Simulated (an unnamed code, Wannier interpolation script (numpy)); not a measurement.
**1T WSSe monolayer: intrinsic spin Hall effect**

Wanted: a Wannier model of 1T WSSe monolayer with spin–orbit coupling and its spin Hall conductivity.

Method: PBE with U = 5 eV on W, plane waves, spinors with spin–orbit coupling; Wannier interpolation on the unnamed code's states.

**1. Starting point**

The cell holds 3 atoms: 1 W, 1 S and 1 Se. Cell: a = 3.766 Å, b = 3.766 Å, c = 16.160 Å, α = 90.0°, β = 90.0°, γ = 120.0°. own sheet built from covalent radii, 13 A of vacuum; start for a relaxation. Vacuum lies along c.

 

**2. Coarse relaxation**

The built sheet is only a guess, so atoms and in-plane cell are relaxed first, cheaply: no spin–orbit coupling and a coarse mesh. The height of the cell is held.

Contents of input.yaml:

```yaml
crystal:
  lattice:
    - [3.76614, 0.0, 0.0]
    - [-1.88307, 3.261573, 0.0]
    - [0.0, 0.0, 16.16]
  atoms:
    - { symbol: W, position: [0.0, 0.0, 0.50516045] }
    - { symbol: S, position: [0.33333333, 0.66666667, 0.59523231] }
    - { symbol: Se, position: [0.66666667, 0.33333333, 0.39960724] }
kpoints:
  mp_grid: { grid: [5, 5, 1] }
scf:
  occupations: { method: fermi_dirac, width: 0.05 }
  max_iter: 100
hamiltonian:
  xc: pbe
relax:
  adjacent_minimum: "off"
  f_tol: 0.05
  max_steps: 40
  cell: { fix: [c, alpha, beta] }
```

Command:

```console
$ dft run input.yaml --threads 4 --pin off --max-ram 10240MiB --backend cpu --events-out ev --progress --plain --runs-dir out
```

Numbers of over 12 decimals in the logs are rounded to 6 here.

What it wrote:

```text
Engine: dft, aarch64-unknown-linux-gnu
Pseudopotentials: kind: paw
Pseudopotential: W, paw, valence charge 14, recommended cutoff 420 eV (normal), W.paw
Pseudopotential: S, paw, valence charge 6, recommended cutoff 420 eV (normal), S.paw
Pseudopotential: Se, paw, valence charge 16, recommended cutoff 420 eV (normal), Se.paw
Functional definition: PBE
  parameter kappa = 0.804
[...]
F+E_penalty+E_count = -16757.20828737 eV   max|allowed force component| = 1.599e-3 eV/Å   (the final SCF, on the basis selected at the relaxed cell)
  cell:  # Å, volume = 146.5782 Å³
    - [3.236299, 0, 0]
    - [-1.618149, 2.802717, 0]
    - [0, 0, 16.16]
  atoms:
    - { symbol: W, position: [1.2922735894671029e-19, 0, 0.505567] }
    - { symbol: S, position: [0.333333, 0.666667, 0.599797] }
    - { symbol: Se, position: [0.666667, 0.333333, 0.394636] }
[key lines of the parts left out:]
SCF converged after 8 iterations
Free energy (F): -16757.208287 eV
Fermi energy:    1.954478 eV
P = ⅓ Tr σ = -0.0011 GPa (-0.011 kbar)
```

Elapsed: 4.8 s, on 4 threads of Arm Neoverse V2, shared host; peak memory 0.46 GiB; 16 s of CPU time.

Relaxation path:

```tsv
step	energy less that of the first step (eV)	largest force component (eV/Å)	pressure (GPa)	volume (Å³)
1	0.0000	2.0493	-6.92	198.50
2	-0.8057	0.5959	-2.03	186.18
3	-1.1942	0.4629	-0.72	167.97
4	-1.3611	0.1681	-0.19	150.44
5	-1.3653	0.1323	0.21	143.76
6	-1.3716	0.0158	-0.04	147.07
7	-1.3718	0.0021	0.00	146.58
8*	-1.3702	0.0016	0.00	146.58
```

Relaxation steps marked * repeat the geometry before them on a plane-wave basis chosen anew for their cell, so energy and pressure can jump there.

The run keeps the 6 symmetry operations that it works with, so distortions that break them were not tested.

```tsv
cell as run	before	after	change
a (Å)	3.766	3.236	-14.1 %
b (Å)	3.766	3.236	-14.1 %
```

The atoms that moved most (Å, along periodic axes as changes of fractional coordinates times the final cell, across vacuum about the mean position):

```tsv
atom	dx	dy	dz	length
Se3	0.000	0.000	-0.080	0.080
S2	0.000	0.000	0.074	0.074
W1	0.000	0.000	0.007	0.007
```

The relaxed structure:

```xyz
3
Lattice="3.2363 0.0000 0.0000 -1.6181 2.8027 0.0000 0.0000 0.0000 16.1600" Properties=species:S:1:pos:R:3
W     0.0000    0.0000    8.1700
S     0.0000    1.8685    9.6927
Se    1.6181    0.9342    6.3773
```

**3. Relaxation**

A finer mesh and a tighter force limit carry the relaxation on; a new start also renews the basis for the changed cell.

Contents of input.yaml:

```yaml
crystal:
  lattice:
    - [3.2362989085, 0.0, 0.0]
    - [-1.6181494543, 2.802717069, 0.0]
    - [0.0, 0.0, 16.16]
  atoms:
    - { symbol: W, position: [0.0, 0.0, 0.5055673527] }
    - { symbol: S, position: [0.3333333333, 0.6666666667, 0.5997966266] }
    - { symbol: Se, position: [0.6666666667, 0.3333333333, 0.3946360207] }
kpoints:
  mp_grid: { grid: [9, 9, 1] }
scf:
  occupations: { method: fermi_dirac, width: 0.05 }
  max_iter: 100
hamiltonian:
  xc: pbe
relax:
  adjacent_minimum: "off"
  f_tol: 0.01
  max_steps: 60
  cell: { fix: [c, alpha, beta] }
```

What it wrote:

```text
[...]
Crystal: 3 atoms, lattice volume = 146.578 Å³
Basis set: ecut = 420 eV, 2935 PW (Γ), exchange–correlation on 48×48×240 points (8 copies of the dense FFT grid, shifted against one another)
Bands: 22, of which v1, the nominal top of the filled ones, is band 18 counted from 1 (17 counted from 0)
Symmetry: 6 space group operations
[...]
k-points: 12 of 81 (time reversal used)
[...]
P = ⅓ Tr σ = 0.0010 GPa (0.010 kbar)
--- Relaxed structure (4 steps of the walk, 4 accepted, 1 SCFs on fresh bases) ---
[...]
cell:  # Å, volume = 147.6516 Å³
    - [3.248128, 2.8973116017424563e-11, 0]
    - [-1.624064, 2.812961, 0]
    - [0, 0, 16.16]
  atoms:
    - { symbol: W, position: [1.6303364482289272e-19, 0, 0.504685] }
    - { symbol: S, position: [0.333333, 0.666667, 0.599786] }
    - { symbol: Se, position: [0.666667, 0.333333, 0.395529] }
[key lines of the parts left out:]
SCF converged after 6 iterations
Free energy (F): -16757.220595 eV
Fermi energy:    2.108937 eV
```

It took 3.7 s on 4 threads; peak memory 0.43 GiB.

The steps of the relaxation:

```tsv
step	energy less that of the first step (eV)	largest force component (eV/Å)	pressure (GPa)	volume (Å³)
1	0.0000	0.4727	0.13	146.58
2	-0.0045	0.1414	0.24	147.20
3	-0.0054	0.0252	-0.06	147.65
4	-0.0055	0.0018	0.00	147.65
5*	-0.0055	0.0018	0.00	147.65
```

Relaxation steps marked * repeat the geometry before them on a plane-wave basis chosen anew for their cell, so energy and pressure can jump there.

The run keeps the 6 symmetry operations that it works with, so distortions that break them were not tested.

```tsv
cell as run	before	after	change
a (Å)	3.236	3.248	+0.4 %
b (Å)	3.236	3.248	+0.4 %
```

The atoms that moved most (Å, along periodic axes as changes of fractional coordinates times the final cell, across vacuum about the mean position):

```tsv
atom	dx	dy	dz	length
Se3	0.000	0.000	0.014	0.014
W1	0.000	0.000	-0.014	0.014
```

Final coordinates:

```xyz
3
Lattice="3.2481 0.0000 0.0000 -1.6241 2.8130 0.0000 0.0000 0.0000 16.1600" Properties=species:S:1:pos:R:3
W     0.0000    0.0000    8.1557
S     0.0000    1.8753    9.6925
Se    1.6241    0.9377    6.3917
```

**4. Self-consistent run**

Without spin–orbit coupling the spin Hall conductivity of a non-magnetic crystal vanishes, so the run uses two-component states. It also sets the energy scale for the windows of the Wannier step. A path through the zone is solved too, as a test for the model.

Contents of input.yaml:

```yaml
crystal:
  lattice:
    - [3.2481277965, 0.0, 0.0]
    - [-1.6240638983, 2.8129611865, 0.0]
    - [0.0, 0.0, 16.16]
  atoms:
    - { symbol: W, position: [0.0, 0.0, 0.5046850948] }
    - { symbol: S, position: [0.3333333333, 0.6666666667, 0.5997859389] }
    - { symbol: Se, position: [0.6666666667, 0.3333333333, 0.3955289663] }
kpoints:
  mp_grid: { grid: [7, 7, 1] }
  band_path:
    path:
      - [0.0, 0.0, 0.0]
      - [0.5, 0.0, 0.0]
      - [0.3333333333, 0.3333333333, 0.0]
      - [0.0, 0.0, 0.0]
    npoints: 15
scf:
  occupations: { method: fermi_dirac, width: 0.05 }
  n_extra_bands: 12
  max_iter: 120
hamiltonian:
  xc: pbe
  hubbard: { sites: [{ species: W, l: d, u_eff: 5.0 }], double_counting: fll }
magnetization:
  noncollinear: true
  spin_orbit: true
output:
  write_bands: true
  eigenvalues: true
checkpoint:
  write: ck
basis:
  ecutwfc: "450 eV"
```

What it wrote:

```text
W: projections on atomic orbitals take those of the free atom [Kr 4d10 4f14] 5s2 5p6 5d4 6s2, of charge +0.00 (hamiltonian.pseudopotentials.projection_atoms); the dataset's partial waves leave at most 1.4e-6 of an orbital's norm unspanned inside its sphere
S: projections on atomic orbitals take those of the free atom [Ne] 3s2 3p4, of charge +0.00 (hamiltonian.pseudopotentials.projection_atoms); the dataset's partial waves leave at most 1.5e-11 of an orbital's norm unspanned inside its sphere
Se: projections on atomic orbitals take those of the free atom [Ar] 3d10 4s2 4p4, of charge +0.00 (hamiltonian.pseudopotentials.projection_atoms); the dataset's partial waves leave at most 1.8e-9 of an orbital's norm unspanned inside its sphere
[...]
non-collinear run that drives no moment, with spin-orbit: no starting moment large enough to seed its density (crystal.atoms[].spin), no starting occupations that ask for one, no magnetisation constraint and no magnetic field, so the semilocal B_xc is pinned to zero
Crystal: 3 atoms, lattice volume = 147.652 Å³
Basis set: ecut = 450 eV, 3235 PW (Γ)
Bands: 48, of which v1, the nominal top of the filled ones, is band 36 counted from 1 (35 counted from 0)
Symmetry: 6 space group operations + 6 with time reversal
[...]
k-points: 8 of 49 (time reversal used)
Projection manifold: j_resolved (fully-relativistic pseudo-atomic orbitals)
[...]
SCF iter   1: F=—  HF=-16776.006255 eV  |F-HF|=—  |Δ(HF+E_count)|=         —  Δρ=2.94e-2  dr2=1.79e0  dr2_m=0.00e0 (ungated)  ethr=3.10e-3  |M|=0.00e0 ∫|m|=0.00e0 μB  |m|>n=0.0e0 m-floor=0.0e0 τ_xc=0.0e0  β_m=0.30  ⟨swp⟩=10.8  Hψ=2195  notcnv=0  defer=5
[...]
SCF iter  17: F=-16775.963499 eV  HF=-16775.963499 eV  |F-HF|=3.81e-9  |Δ(HF+E_count)|=   1.38e-6  Δρ=4.96e-6  dr2=9.50e-8  dr2_m=0.00e0 (ungated)  ethr=2.78e-10  |M|=0.00e0 ∫|m|=0.00e0 μB  |m|>n=0.0e0 m-floor=0.0e0 τ_xc=0.0e0  ⟨swp⟩=13.0  Hψ=1821  notcnv=0
SCF 1 converged in 17 iterations: F = -16775.963499 eV  dr2 = 9.50e-8
[...]
NSCF: frozen V_eff on 46 k-points
SCF converged after 17 iterations
Magnetization: |M| = 0.0000 μB,  M = (+0.0000, +0.0000, +0.0000) μB
Absolute magnetization: 0.0000 μB (∫|m|)
  site 0: m = (+0.0000, +0.0000, +0.0000) μB, |m| = 0.0000 μB  (R = 1.00 Å)
  site 1: m = (+0.0000, +0.0000, +0.0000) μB, |m| = 0.0000 μB  (R = 1.00 Å)
  site 2: m = (+0.0000, +0.0000, +0.0000) μB, |m| = 0.0000 μB  (R = 1.06 Å)
Free energy (F): -16775.963499 eV
[...]
Internal energy: -16775.958541 eV  (E = F + TS)
E sigma→0 (E₀):  -16775.961020 eV
Entropy (-TS):   -0.004958 eV (-1.653 meV/atom)
Fermi energy:    1.929409 eV
[...]
--- Hubbard shell moments (per corrected site; Tr N, ν in electrons; μ in μ_B) ---
  shell 0: Tr N=4.8739  μ_S=(+0.0000, +0.0000, -0.0000)  μ_L=(-0.0000, -0.0000, +0.0000)  μ=(-0.0000, -0.0000, -0.0000)  ν=0.1895 along (-0.000, +0.000, +1.000)
--- Band table (eV; the first three rows and the last of 8) ---
  k-point 0: bands = [... 32 lower, 1.0155, 1.0155, 1.9707, 1.9707, 2.2179, 2.2179, 2.2490, 2.2490, ... 8 higher]
  k-point 1: bands = [... 32 lower, 0.2678, 0.4915, 1.1881, 1.3279, 2.1805, 2.2481, 3.0786, 3.1099, ... 8 higher]
  k-point 2: bands = [... 32 lower, -0.2962, -0.1482, 0.6672, 0.7035, 2.5103, 2.6245, 3.6377, 3.6816, ... 8 higher]
  k-point 7: bands = [... 32 lower, -1.5922, -1.5020, 1.5216, 1.5757, 2.5525, 2.7511, 3.9444, 4.2004, ... 8 higher]
Occupation matrices written to <dir>
```

Elapsed: 17 s, on 4 threads; peak memory 1.2 GiB.

Numbers from this step:

| Quantity | Value |
| --- | --- |
| Fermi energy | 1.929 eV |

The run, held to time reversal, converged; its Fermi energy lies at 1.93 eV on this program's zero.

**5. Topological invariants**

The run restarts from the converged density, follows the filled states over planes of the zone, and reads parities where the symmetry of the state allows it.

input.yaml, the sections that differ from step 4:

```yaml
kpoints:
  mp_grid: { grid: [7, 7, 1] }
checkpoint:
  read: ck
output:
  topological_invariants: true
# crystal, scf, hamiltonian, magnetization, basis: as in step 4
```

What it wrote:

```text
[...]
Crystal: 3 atoms, lattice volume = 147.652 Å³
Basis set: ecut = 450 eV, 3235 PW (Γ)
Bands: 48, of which v1, the nominal top of the filled ones, is band 36 counted from 1 (35 counted from 0)
Symmetry: 6 space group operations + 6 with time reversal
[...]
k-points: 8 of 49 (time reversal used)
[...]
--- Topological invariants of the lowest 36 bands, as many as the electrons (of this functional, at the state reached) ---
  two sampled axes: the sheet's index is ν = 1
  bands 36 and 37 are separated throughout the plane, as estimated from the states at the SCF's k-points
  smallest direct gap kept (no minimum is searched for): 0.0682 eV, known to 1.2e-3 eV, at k = (0.0179, 0.9643, 0.0000) in reciprocal vectors
  plane       ν
  k3 = 0      1
[key lines of the parts left out:]
Converged-ψ floor refinement (derivative, response, wavefunction or occupation consumer): ⟨swp⟩=7.2  Hψ=3124  notcnv=0
SCF converged after 3 iterations
Magnetization: |M| = 0.0000 μB,  M = (+0.0000, +0.0000, +0.0000) μB
Free energy (F): -16775.963499 eV
Fermi energy:    1.929355 eV
```

Elapsed: 26 s, on 4 threads; peak memory 1.3 GiB.

Planes of the zone:

```tsv
normal	place	result
b3	centre	ν = 1
```

The Z₂ index is 1: the filled bands are those of a quantum spin Hall system, with protected edge states across the direct gap. But these bands overlap the next ones in energy by 0.52 eV, so the system conducts: the index belongs to the lowest 36 bands, and no quantised response follows.

**6. Wannier functions**

Hall sums need up to millions of k-points, far too many to solve directly. Wannier functions carry the Hamiltonian from a coarse mesh to any point. States in the frozen window are kept exactly on the mesh, and the wide outer window gives the s and p orbitals states to project on.

Trial orbitals: W 6s, W 5d, S 3s, S 3p, Se 4s and Se 4p (28 spinor functions). The windows are counted from the Fermi energy of the run before: outer to 11.2 eV above it, frozen to 3.0 eV.

input.yaml, as its differences from that of step 5:

```diff
@@ -26,2 +26,12 @@
 output:
-  topological_invariants: true
+  wannier:
+    kmesh: [5, 5, 1]
+    projections:
+      - { species: W, l: s, shell: 6 }
+      - { species: W, l: d, shell: 5 }
+      - { species: S, l: s, shell: 3 }
+      - { species: S, l: p, shell: 3 }
+      - { species: Se, l: s, shell: 4 }
+      - { species: Se, l: p, shell: 4 }
+    seedname: w
+    disentanglement: { window: [-13.5, 13.18], frozen_window: [-13.5, 4.93] }
```

What it wrote:

```text
[...]
Crystal: 3 atoms, lattice volume = 147.652 Å³
Basis set: ecut = 450 eV, 3235 PW (Γ)
Bands: 48, of which v1, the nominal top of the filled ones, is band 36 counted from 1 (35 counted from 0)
Symmetry: 6 space group operations + 6 with time reversal
[...]
k-points: 8 of 49 (time reversal used)
Projection manifold: j_resolved (fully-relativistic pseudo-atomic orbitals)
[...]
SCF iter   3: F=-16775.963499 eV  HF=-16775.963499 eV  |F-HF|=2.18e-8  |Δ(HF+E_count)|=   2.53e-9  Δρ=2.56e-6  dr2=2.12e-8  dr2_m=0.00e0 (ungated)  ethr=2.78e-10  |M|=0.00e0 ∫|m|=0.00e0 μB  |m|>n=0.0e0 m-floor=0.0e0 τ_xc=0.0e0  ⟨swp⟩=6.8  Hψ=1038  notcnv=0
SCF 1 converged in 3 iterations: F = -16775.963499 eV  dr2 = 2.12e-8
[...]
WARN: eigensolver did not converge in 5 slots of this pass, the one above among them; of largest residual over every band (k=6): 4 band(s) unlocked (lowest unlocked band 44, counted from 0; max residual 1.34e-4 eV among the unlocked bands, 1.34e-4 eV over every band); of lowest unlocked band (k=4): band 44
the Wannier pass solved 7 of the 25 points of its mesh, and has the states at the others by symmetry: states obtained by the crystal's operations at points that were solved too leave a residual of 5.41e-13 eV (read by the count's bands and the next), within 6.67e-6 eV
[...]
SCF converged after 3 iterations
Magnetization: |M| = 0.0000 μB,  M = (+0.0000, +0.0000, +0.0000) μB
Absolute magnetization: 0.0000 μB (∫|m|)
  site 0: m = (+0.0000, +0.0000, +0.0000) μB, |m| = 0.0000 μB  (R = 1.00 Å)
  site 1: m = (+0.0000, +0.0000, +0.0000) μB, |m| = 0.0000 μB  (R = 1.00 Å)
  site 2: m = (+0.0000, +0.0000, +0.0000) μB, |m| = 0.0000 μB  (R = 1.06 Å)
Free energy (F): -16775.963499 eV
[...]
Internal energy: -16775.958541 eV  (E = F + TS)
E sigma→0 (E₀):  -16775.961020 eV
Entropy (-TS):   -0.004958 eV (-1.653 meV/atom)
Fermi energy:    1.929355 eV
[...]
--- Hubbard shell moments (per corrected site; Tr N, ν in electrons; μ in μ_B) ---
[...]
--- Band table (eV; the first three rows and the last of 8) ---
  k-point 0: bands = [... 32 lower, 1.0154, 1.0154, 1.9706, 1.9706, 2.2178, 2.2178, 2.2490, 2.2490, ... 8 higher]
  k-point 1: bands = [... 32 lower, 0.2677, 0.4915, 1.1881, 1.3279, 2.1805, 2.2480, 3.0785, 3.1098, ... 8 higher]
  k-point 2: bands = [... 32 lower, -0.2962, -0.1482, 0.6671, 0.7034, 2.5102, 2.6244, 3.6377, 3.6815, ... 8 higher]
  k-point 7: bands = [... 32 lower, -1.5923, -1.5021, 1.5215, 1.5756, 2.5524, 2.7511, 3.9444, 4.2003, ... 8 higher]
Occupation matrices written to <dir>
```

The job ended after 12 s (4 threads; peak memory 1 GiB; 46 s of CPU time).

The run warns that some states missed the solver's threshold; the test on the path below shows whether that reached the model.

The run wrote the overlaps, projections and energies for the next step.

(Continued in part 2 of 2.)

[Logs and program files are shortened in this print: banners, set-up blocks, solver, clock and traceback lines can be left out without a mark of their own.]

[Logs are printed without paths, hosts, clocks, repeated set-up lines and the standing remarks that a program may print on its own settings, such as how far it seeks lower states.]

[Hosts, paths, dates, database ids (printed as entryN), source tags and the programs' standing remarks are cut or masked in the printed files.]

[Where a cell is said to come from a database of computed structures, the database is the Materials Project.]

[Lattice constants of own cells that a recipe calls measured were typed without a cited source.]
